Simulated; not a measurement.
# Simulated STM of Nb(100)-p(2x2)-N, hollow site, part 2 of 3

Aim: Tersoff-Hamann images and vacuum spectra of Nb(100)-p(2x2)-N, hollow site.

Plane-wave DFT, PBE, built-in PAW (the session's first sound run).

So far, work function, upper face (eV): step 2 (relaxation) 3.59.

**3. Band densities for the images**

This step: plane-wave DFT, PBE, built-in PAW; Tersoff-Hamann images.

In the Tersoff-Hamann model the current follows the density of the states between the Fermi level and the bias, at the tip's place. That density is a faint tail, so the mesh is dense, empty bands are added and converged tightly, and narrow windows give the spectrum.

Input file input.yaml:

```yaml
crystal:
  lattice:
    - [6.6, 0.0, 0.0]
    - [0.0, 6.6, 0.0]
    - [0.0, 0.0, 24.1462600113]
  atoms:
    - { symbol: Nb, position: [0.0, 0.0, 0.3520213895] }
    - { symbol: Nb, position: [0.0, 0.5, 0.3520213895] }
    - { symbol: Nb, position: [0.5, 0.0, 0.3520213895] }
    - { symbol: Nb, position: [0.5, 0.5, 0.3520213895] }
    - { symbol: Nb, position: [0.25, 0.25, 0.4203549533] }
    - { symbol: Nb, position: [0.25, 0.75, 0.4203549533] }
    - { symbol: Nb, position: [0.75, 0.25, 0.4203549533] }
    - { symbol: Nb, position: [0.75, 0.75, 0.4203549533] }
    - { symbol: Nb, position: [-0.0037959049, -0.0037959049, 0.4886717356] }
    - { symbol: Nb, position: [-0.0037959049, 0.5037959049, 0.4886717356] }
    - { symbol: Nb, position: [0.5037959049, -0.0037959049, 0.4886717356] }
    - { symbol: Nb, position: [0.5037959049, 0.5037959049, 0.4886717356] }
    - { symbol: Nb, position: [0.25, 0.25, 0.5495681735] }
    - { symbol: Nb, position: [0.25, 0.75, 0.5606412255] }
    - { symbol: Nb, position: [0.75, 0.25, 0.5606412255] }
    - { symbol: Nb, position: [0.75, 0.75, 0.5616814284] }
    - { symbol: Nb, position: [0.0223327864, 0.0223327864, 0.6233713644] }
    - { symbol: Nb, position: [0.0223327864, 0.4776672136, 0.6233713644] }
    - { symbol: Nb, position: [0.4776672136, 0.0223327864, 0.6233713644] }
    - { symbol: Nb, position: [0.4776672136, 0.4776672136, 0.6233713644] }
    - { symbol: "N", position: [0.25, 0.25, 0.6422437723] }
kpoints:
  mp_grid: { grid: [10, 10, 1] }
hamiltonian:
  xc: pbe
scf:
  occupations: { method: fermi_dirac, width: 0.05 }
  convergence: { dr2_threshold: 1.0e-09 }
  n_extra_bands: 39
efield:
  axis: 3
  dipole_correction: true
  ramp_position: 0.97
  ramp_width: 0.06
output:
  band_densities:
    - { e_range: [-0.05, 0] }
    - { e_range: [-0.4, 0] }
    - { e_range: [-1.2, 0] }
    - { e_range: [0, 0.05] }
    - { e_range: [0, 0.4] }
    - { e_range: [0, 1.2] }
    - { e_range: [-2.0, -1.8] }
    - { e_range: [-1.8, -1.6] }
    - { e_range: [-1.6, -1.4] }
    - { e_range: [-1.4, -1.2] }
    - { e_range: [-1.2, -1.0] }
    - { e_range: [-1.0, -0.8] }
    - { e_range: [-0.8, -0.6] }
    - { e_range: [-0.6, -0.4] }
    - { e_range: [-0.4, -0.2] }
    - { e_range: [-0.2, 0.0] }
    - { e_range: [0.0, 0.2] }
    - { e_range: [0.2, 0.4] }
    - { e_range: [0.4, 0.6] }
    - { e_range: [0.6, 0.8] }
    - { e_range: [0.8, 1.0] }
    - { e_range: [1.0, 1.2] }
    - { e_range: [1.2, 1.4] }
    - { e_range: [1.4, 1.6] }
    - { e_range: [1.6, 1.8] }
    - { e_range: [1.8, 2.0] }
  band_residual_tolerance: 0.0001
  dos: { projected: true, e_range: [-5, 4] }
  write_potential: true
  write_density: true
  volumetric_format: npy
```

The run is started by

```bash
$ dft run input.yaml --threads 4 --pin off --max-ram 12288MiB --backend cpu --events-out ev --progress --plain --runs-dir out
```

Numbers of over 12 decimals in the logs are rounded to 6 here.

The log of the run:

```text
[...]
Crystal: 21 atoms, lattice volume = 1051.811 Å³
Basis set: ecut = 420 eV, 20513 PW (Γ)
Bands: 172, of which v1, the nominal top of the filled ones, is band 133 counted from 1 (132 counted from 0)
Symmetry: 8 space group operations
[...]
k-points: 21 of 100
[...]
SCF iter   1: F=—  HF=-91419.766072 eV  |F-HF|=—  |Δ(HF+E_count)|=         —  Δρ=8.71e-3  dr2=1.40e1  ethr=1.77e-3  p=-0.048 e·Å  D=-8.27e-3 V/Å  ΔV_dip=0.20 eV  dr2_dipole=3.20e0  V_vac-E_F(+/−)=4.23/4.03 eV  ⟨swp⟩=9.0  Hψ=16376  notcnv=0  defer=185
[...]
SCF iter  12: F=-91419.393587 eV  HF=-91419.393587 eV  |F-HF|=3.93e-10  |Δ(HF+E_count)|=   6.02e-9  Δρ=1.43e-7  dr2=2.90e-10  ethr=1.00e-12  p=0.026 e·Å  D=4.45e-3 V/Å  ΔV_dip=-0.11 eV  dr2_dipole=6.42e-13  V_vac-E_F(+/−)=3.62/3.73 eV  ⟨swp⟩=21.3  Hψ=15540  notcnv=0
SCF 1 converged in 12 iterations: F = -91419.393587 eV  dr2 = 2.90e-10
[...]
NSCF: frozen V_eff on 14 k-points
efield: sawtooth ramp at fractional position 0.9700 (kept from the solve that this one continues, or follows in the run), width 0.0600; the density the first Hamiltonian is built on has a dipole p = 0.026 e·Å; the dipole correction subtracts the counter field D = 4.45e-3 V/Å, which shifts the + side's vacuum level by -0.11 eV against the − side's; the planar-averaged density in the ramp window peaks in size at 1.5e-6 e/Å³
[...]
SCF converged after 12 iterations
Free energy (F): -91419.393587 eV
[...]
Internal energy: -91419.197005 eV  (E = F + TS)
E sigma→0 (E₀):  -91419.295296 eV
Entropy (-TS):   -0.196582 eV (-9.361 meV/atom)
Fermi energy:    3.941624 eV
Dipole field:    D = 0.004449 V/Å  (p = 0.025861 e·Å, saw-weighted, corrected)
Work function:   Φ+ = 3.6232 eV   Φ− = 3.7307 eV
[...]
--- Band table (eV; the first three rows and the last of 21) ---
  k-point 0: bands = [... 129 lower, 4.1478, 4.1478, 4.1739, 4.3048, 4.3048, 4.3719, 4.3719, 4.3935, ... 35 higher]
  k-point 1: bands = [... 129 lower, 4.0730, 4.0878, 4.1774, 4.1987, 4.3164, 4.3394, 4.3453, 4.4392, ... 35 higher]
  k-point 2: bands = [... 129 lower, 3.9307, 3.9923, 3.9964, 4.1865, 4.2876, 4.3198, 4.3771, 4.4628, ... 35 higher]
  k-point 20: bands = [... 129 lower, 3.2761, 3.3082, 3.3082, 3.3865, 3.3865, 3.4817, 3.6131, 4.2086, ... 35 higher]
--- Band densities, each state counted as filled ---
  window                                       electrons  max residual (eV)  cut levels
  e_range: [-0.05, 0]                           1.440000             3.5e-6           0
  e_range: [-0.4, 0]                           11.740000             3.5e-6           0
  e_range: [-1.2, 0]                           34.560000             3.5e-6           0
  e_range: [0, 0.05]                            0.840000             5.1e-6           0
  e_range: [0, 0.4]                            10.360000             3.9e-5           0
  e_range: [0, 1.2]                            27.300000             4.3e-5           0
  e_range: [-2, -1.8]                           6.520000             1.7e-6           0
  e_range: [-1.8, -1.6]                         7.040000             2.1e-6           0
  e_range: [-1.6, -1.4]                         5.240000             2.1e-6           0
  e_range: [-1.4, -1.2]                         7.120000             2.0e-6           0
  e_range: [-1.2, -1]                           6.260000             2.0e-6           0
  e_range: [-1, -0.8]                           5.240000             2.0e-6           0
  e_range: [-0.8, -0.6]                         5.300000             1.8e-6           0
  e_range: [-0.6, -0.4]                         6.020000             2.0e-6           0
  e_range: [-0.4, -0.2]                         5.580000             1.9e-6           0
  e_range: [-0.2, 0]                            6.160000             3.5e-6           0
  e_range: [0, 0.2]                             3.700000             3.5e-5           0
  e_range: [0.2, 0.4]                           6.660000             3.9e-5           0
  e_range: [0.4, 0.6]                           5.480000             4.3e-5           0
  e_range: [0.6, 0.8]                           4.360000             3.1e-5           0
  e_range: [0.8, 1]                             3.660000             3.4e-5           0
  e_range: [1, 1.2]                             3.440000             3.4e-5           0
  e_range: [1.2, 1.4]                           2.600000             2.8e-5           0
  e_range: [1.4, 1.6]                           4.880000             3.4e-5           0
  e_range: [1.6, 1.8]                           4.900000             3.5e-5           0
  e_range: [1.8, 2]                             5.740000             3.0e-5           0
```

It took 2.3 min on 4 threads of Intel Xeon 6975P-C (Granite Rapids), shared host; peak memory 5.8 GiB.

Numbers from this step:

- energy at zero smearing: -91419.2953 eV
- work function, upper face: 3.623 eV
- work function, lower face: 3.731 eV
- dipole along the normal: 0.02586 e·Å
- decay constant at -0.05 V: 1.015 Å⁻¹
- decay constant at -0.4 V: 1.068 Å⁻¹
- decay constant at -1.2 V: 1.073 Å⁻¹
- decay constant at +0.05 V: 1.070 Å⁻¹
- decay constant at +0.4 V: 0.9431 Å⁻¹
- decay constant at +1.2 V: 0.8848 Å⁻¹
- step between the vacuum levels: -0.1074 eV

Tip height over the top atom over a1 and a2. Constant current at the density 7.252e-05 e/Å^3, sample bias +1.2 V.

Ten even steps from '0' (4.39 Å) to '9' (4.56 Å):
```
77776666677776666666677
77777777777766554445567
77888888887765433333456
67899999988764321122356
67899999988754310002346
67899999988754210001346
67899999988754210001346
67899999988764321112356
77888898887765432233456
77788888877766544444566
77777777777776665556667
76665555666777777777777
76554444556677788888777
65433223345677888888877
65432111235678899999876
64321000134578899999876
64310000124578999999876
64310000124578899999876
64321001234578899999876
65432112335678899999877
66543333445677888888877
76654444556677777777777
77666666667777766666777
```
Columns: a1 from 0 to 0.978; rows upwards: a2 from 0 to 0.978.

Tip height over the top atom over a1 and a2. Constant current at the density 5.534e-07 e/Å^3, sample bias -0.05 V.

Ten even steps from '0' (4.19 Å) to '9' (4.62 Å):
```
66666666666677788888777
77777777777777777777777
78888888888777777777777
88899999988877777777778
88999999998887777777778
88999999998887777777778
88999999998887777777778
88899999988887777777778
78888888888777777777777
77778888777777777777777
76666776666777788887777
66555555556677788888776
65444444445667888888876
65433222334567889998876
64321111234567899999876
64321000124568899999876
64310000124578899999876
64310000124578899999876
64321001134568899999876
64322112234567899999876
65433333344567889998876
65544444455667888888876
66666666666677788888776
```
Columns: a1 from 0 to 0.978; rows upwards: a2 from 0 to 0.978.

Tip height over the top atom over a1 and a2. Constant current at the density 1.250e-04 e/Å^3, sample bias -0.4 V.

Values in Å, 12 rows by 16 columns, each cell a mean:
```
3.05 3.03 3.01 3.00 3.00 3.01 3.02 3.04 3.06 3.07 3.07 3.07 3.06 3.07 3.07 3.06
3.07 3.06 3.06 3.06 3.06 3.06 3.06 3.06 3.07 3.07 3.07 3.06 3.06 3.06 3.07 3.07
3.07 3.07 3.07 3.07 3.07 3.07 3.07 3.07 3.07 3.06 3.06 3.06 3.06 3.06 3.06 3.07
3.07 3.07 3.07 3.07 3.07 3.07 3.07 3.07 3.07 3.06 3.06 3.06 3.06 3.06 3.06 3.07
3.06 3.06 3.05 3.05 3.05 3.05 3.06 3.06 3.07 3.07 3.07 3.06 3.06 3.06 3.07 3.07
3.04 3.02 3.00 2.99 2.98 2.99 3.01 3.04 3.05 3.07 3.07 3.07 3.07 3.07 3.07 3.06
3.00 2.94 2.87 2.83 2.82 2.85 2.90 2.98 3.02 3.06 3.07 3.07 3.07 3.07 3.06 3.03
2.95 2.84 2.68 2.55 2.51 2.61 2.76 2.90 2.99 3.05 3.06 3.07 3.07 3.06 3.05 3.01
2.92 2.78 2.52 2.25 2.17 2.39 2.65 2.86 2.97 3.04 3.06 3.07 3.07 3.06 3.04 2.99
2.93 2.79 2.57 2.34 2.27 2.45 2.67 2.87 2.97 3.04 3.06 3.07 3.07 3.06 3.04 3.00
2.97 2.88 2.76 2.67 2.65 2.71 2.81 2.93 3.00 3.05 3.06 3.07 3.07 3.06 3.05 3.02
3.02 2.98 2.93 2.91 2.90 2.92 2.95 3.00 3.04 3.06 3.07 3.07 3.07 3.07 3.06 3.04
```
Columns: a1 from 0 to 0.978; rows upwards: a2 from 0 to 0.978.

Tip height over the top atom over a1 and a2. Constant current at the density 5.143e-06 e/Å^3, sample bias -0.4 V.

Ten even steps from '0' (3.89 Å) to '9' (4.62 Å):
```
88777777778889999999998
88888778888899999999999
99888888888999999999999
99998888899999999999999
99999999999999999999999
99999999999999999999999
99999999999999999999999
99998888999999999999999
99888888889999999999999
98888888888899999999999
88877777788889999999998
87776666677888999999988
77665555667788999999888
76654444556788899999887
76543223356678899998887
65432101345678889998887
65421000245678889998877
65421001245678889998877
66432112345678889998887
76543223456778899999887
76654444566788899999887
87666555667788999999988
88776666777889999999988
```
Columns: a1 from 0 to 0.978; rows upwards: a2 from 0 to 0.978.

Density over a1 and a2. Constant height 4.5 Å over the top atom, sample bias +1.2 V.

Ten even steps from '_' (6.07 × 1e-5 e/Å³) to '@' (8.07 × 1e-5 e/Å³):
```
******************************++++++++++******
**####################****++++==========++++**
**####%%%%%%%%%%%%%%##****++==--::::::--==++**
**##%%%%@@@@@@@@%%%%##**++==--::......::--==++
**##%%@@@@@@@@@@@@%%##**++--::..______..::==++
**##%%@@@@@@@@@@@@%%##**++--::________..::==++
**##%%@@@@@@@@@@@@%%##**++--::..______..::==++
**##%%%%@@@@@@@@@@%%##**++==::....__..::--==++
**##%%%%%%%%%%%%%%%%##**++==--::::::::--==++**
**####################****++====------==++++**
****************************++++++++++++******
******++++++++++++****************************
**++++====------==++++****##################**
**++==--::::::::--==++****##%%%%%%%%%%%%%%##**
++==--::........::--==++**##%%@@@@@@@@%%%%##**
++==::..________..::--++**##%%@@@@@@@@@@%%##**
++==::..________..::--++**##%%@@@@@@@@@@%%##**
++==::..________..::--++**##%%@@@@@@@@@@%%##**
++==--....______..::==++**##%%@@@@@@@@@@%%##**
++==--::........::--==++**##%%%%@@@@@@%%%%##**
**++==----::::::--==++****##%%%%%%%%%%%%####**
****++============++++****##################**
******++++++++++++****************************
```
Columns: a1 from 0 to 0.978; rows upwards: a2 from 0 to 0.978.

Local density of states 4 A over the top atom against energy, zero at the Fermi level; values in e/(Å³ eV):

| energy (eV) | mean over the cell | over N (atom 21) | over Nb (atom 17) |
| --- | --- | --- | --- |
| -1.90 | 8.5e-6 | 4.7e-6 | 8.0e-6 |
| -1.70 | 8.2e-6 | 3.5e-6 | 7.9e-6 |
| -1.50 | 3.9e-6 | 2.6e-6 | 3.6e-6 |
| -1.30 | 6.8e-6 | 3.8e-6 | 6.2e-6 |
| -1.10 | 8.0e-6 | 2.5e-6 | 7.6e-6 |
| -0.90 | 9.5e-6 | 3.5e-6 | 9.2e-6 |
| -0.70 | 2.4e-5 | 9.0e-6 | 2.3e-5 |
| -0.50 | 4.9e-5 | 1.8e-5 | 4.9e-5 |
| -0.30 | 3.6e-5 | 7.9e-6 | 3.9e-5 |
| -0.10 | 3.9e-5 | 1.3e-5 | 3.9e-5 |
| -0.03 | 3.1e-5 | 1.5e-5 | 2.9e-5 |
| 0.03 | 7.5e-6 | 2.9e-6 | 6.5e-6 |
| 0.10 | 1.6e-5 | 6.9e-6 | 1.5e-5 |
| 0.30 | 1.0e-4 | 4.4e-5 | 1.1e-4 |
| 0.50 | 2.8e-4 | 2.0e-4 | 2.9e-4 |
| 0.70 | 1.7e-4 | 1.2e-4 | 1.7e-4 |
| 0.90 | 1.9e-4 | 1.8e-4 | 2.0e-4 |
| 1.10 | 1.3e-4 | 1.4e-4 | 1.4e-4 |
| 1.30 | 1.4e-4 | 1.4e-4 | 1.6e-4 |
| 1.50 | 3.5e-4 | 4.1e-4 | 3.9e-4 |
| 1.70 | 2.2e-4 | 2.4e-4 | 2.7e-4 |
| 1.90 | 6.2e-4 | 2.8e-4 | 7.5e-4 |

States from -0.05 to 0 eV. The planar mean of the window's density by height over the top atom:

| height over the top atom (Å) | planar mean of the window's density (e/Å³) |
| --- | --- |
| 1.50 | 2.4e-4 |
| 1.75 | 1.4e-4 |
| 2.00 | 8.5e-5 |
| 2.25 | 5.1e-5 |
| 2.50 | 3.1e-5 |
| 2.75 | 1.9e-5 |
| 3.00 | 1.1e-5 |
| 3.25 | 7.0e-6 |
| 3.50 | 4.2e-6 |
| 3.75 | 2.6e-6 |
| 4.00 | 1.5e-6 |
| 4.25 | 9.2e-7 |
| 4.50 | 5.5e-7 |
| 4.75 | 3.3e-7 |
| 5.00 | 2.0e-7 |
| 5.25 | 1.2e-7 |
| 5.50 | 7.0e-8 |
| 5.75 | 4.2e-8 |
| 6.00 | 2.5e-8 |
| 6.25 | 1.5e-8 |
| 6.50 | 9.0e-9 |
| 6.75 | 5.5e-9 |
| 7.00 | 3.5e-9 |

Projected DOS per atom over height of the atomic layer and energy from the Fermi level. Layers: Nb4 Nb4 Nb4 Nb4 Nb4 N from below.

Ten even steps from '0' (0.05 states/eV) to '9' (3.28 states/eV), each cell a mean:
```
244430
233440
522240
523140
211030
411140
721250
721230
523350
534340
434330
545430
443540
343541
333220
343320
244310
122200
000000
000000
000007
000019
```
Columns: height of the atomic layer (Å) from 8.5 to 15.5 (not evenly spaced); rows upwards: energy from the Fermi level (eV) from -4.97 to 2.8.

Band density in the ca plane at fractional y = 0.250, with atoms of Nb and N within 0.2 Å of it.

Ten steps, logarithmic in the rise over the least value, from '0' (0.00 × 1e-2 Å⁻³) to '9' (1.01 × 1e-2 Å⁻³), each cell a mean:
```
55556665456776665556678886532100000000000000
55556776577766666677667776432100000000000000
44456789898766678988666655421100000000000000
44455689998666679998655444321100000000000000
44455579997566669997654443321100000000000000
44456789998666679998655554321100000000000000
55556787688766667877666765432100000000000000
55556665467766665566678876532100000000000000
55556664456777665555679986532100000000000000
55556665456777765445678876421000000000000000
54445666567777775544567765310000000000000000
44445678788777777775445654200000000000000000
44344589897677778997556875200000000000000000
44344589987677778897557885200000000000000000
44345689898777777886445764200000000000000000
54445677677777776664456654210000000000000000
55456665566777765444578875421000000000000000
55556655456677665445679986531000000000000000
```
Columns run along c (16.0 Å, from fractional 0.30 to 0.96 of the cell), rows up along a (6.6 Å). Atoms in or near the plane, at fractional coordinates: Nb at (0.42, 0.25), Nb at (0.42, 0.75), Nb at (0.55, 0.25), Nb at (0.56, 0.75), N at (0.64, 0.25).

Band density in the ca plane at fractional y = 0.250, with atoms of Nb and N within 0.2 Å of it.

Values in Å⁻³, 10 rows by 16 columns, each cell a mean:
```
0.009 0.011 0.013 0.017 0.018 0.018 0.012 0.024 0.030 0.010 0.001 0.000 0.000 0.000 0.000 0.000
0.007 0.011 0.041 0.042 0.016 0.026 0.054 0.027 0.016 0.006 0.001 0.000 0.000 0.000 0.000 0.000
0.006 0.009 0.045 0.049 0.012 0.022 0.072 0.021 0.011 0.005 0.001 0.000 0.000 0.000 0.000 0.000
0.007 0.012 0.030 0.032 0.018 0.024 0.035 0.027 0.019 0.007 0.001 0.000 0.000 0.000 0.000 0.000
0.009 0.011 0.011 0.016 0.018 0.018 0.010 0.022 0.034 0.010 0.001 0.000 0.000 0.000 0.000 0.000
0.010 0.014 0.012 0.019 0.020 0.020 0.008 0.013 0.024 0.007 0.001 0.000 0.000 0.000 0.000 0.000
0.008 0.013 0.046 0.042 0.022 0.030 0.041 0.010 0.017 0.004 0.000 0.000 0.000 0.000 0.000 0.000
0.007 0.010 0.055 0.049 0.019 0.029 0.057 0.011 0.033 0.005 0.000 0.000 0.000 0.000 0.000 0.000
0.009 0.014 0.032 0.033 0.022 0.026 0.026 0.009 0.014 0.004 0.000 0.000 0.000 0.000 0.000 0.000
0.010 0.013 0.010 0.017 0.019 0.018 0.008 0.016 0.030 0.008 0.001 0.000 0.000 0.000 0.000 0.000
```
Columns run along c (16.0 Å, from fractional 0.30 to 0.96 of the cell), rows up along a (6.6 Å). Atoms in or near the plane, at fractional coordinates: Nb at (0.42, 0.25), Nb at (0.42, 0.75), Nb at (0.55, 0.25), Nb at (0.56, 0.75), N at (0.64, 0.25).

Band density in the ca plane at fractional y = 0.250, with atoms of Nb and N within 0.2 Å of it.

Ten steps, logarithmic in the rise over the least value, from '0' (0.00 Å⁻³) to '9' (0.24 Å⁻³), each cell a mean:
```
45566666667766666556777765421000000000000000
45566666677766677667777665321000000000000000
45566789888766678888776654321000000000000000
45566689998655679999766544321000000000000000
45566689997655679998665544321000000000000000
45566789998666679998766554321000000000000000
45566677677766677777776654321000000000000000
45566666667766666666777765321000000000000000
55566666667766666556677765321000000000000000
45666666667666666555666664321000000000000000
45566776677767776565555554210000000000000000
45566788888777778886546654210000000000000000
45556689997667779997468874210000000000000000
45555689997667679997468875210000000000000000
45566689998777788986457764210000000000000000
45566777777777777676555654210000000000000000
45666666667766766555566654321000000000000000
55566666667666666556677765321000000000000000
```
Columns run along c (16.0 Å, from fractional 0.30 to 0.96 of the cell), rows up along a (6.6 Å). Atoms in or near the plane, at fractional coordinates: Nb at (0.42, 0.25), Nb at (0.42, 0.75), Nb at (0.55, 0.25), Nb at (0.56, 0.75), N at (0.64, 0.25).

By hand: a state at energy E under a flat barrier decays with κ = 0.512 √(barrier in eV) Å⁻¹. For the window at +0.05 V the mean barrier is 3.62 − (+0.03) = 3.60 eV, so κ = 0.97 Å⁻¹ for states at the zone centre; the fit gives 1.07 Å⁻¹. It is larger, as for states with momentum along the surface, which decay faster.

Over the biases and setpoints the corrugation runs from 0.16 to 1.2 Å.

[end of part 2 of 3]

[Logs are printed without paths, hosts, clocks, repeated set-up lines and the standing remarks that a program may print on its own settings, such as how far it seeks lower states.]

[Hosts, paths, dates, database ids (printed as entryN), source tags and the programs' standing remarks are cut or masked in the printed files.]
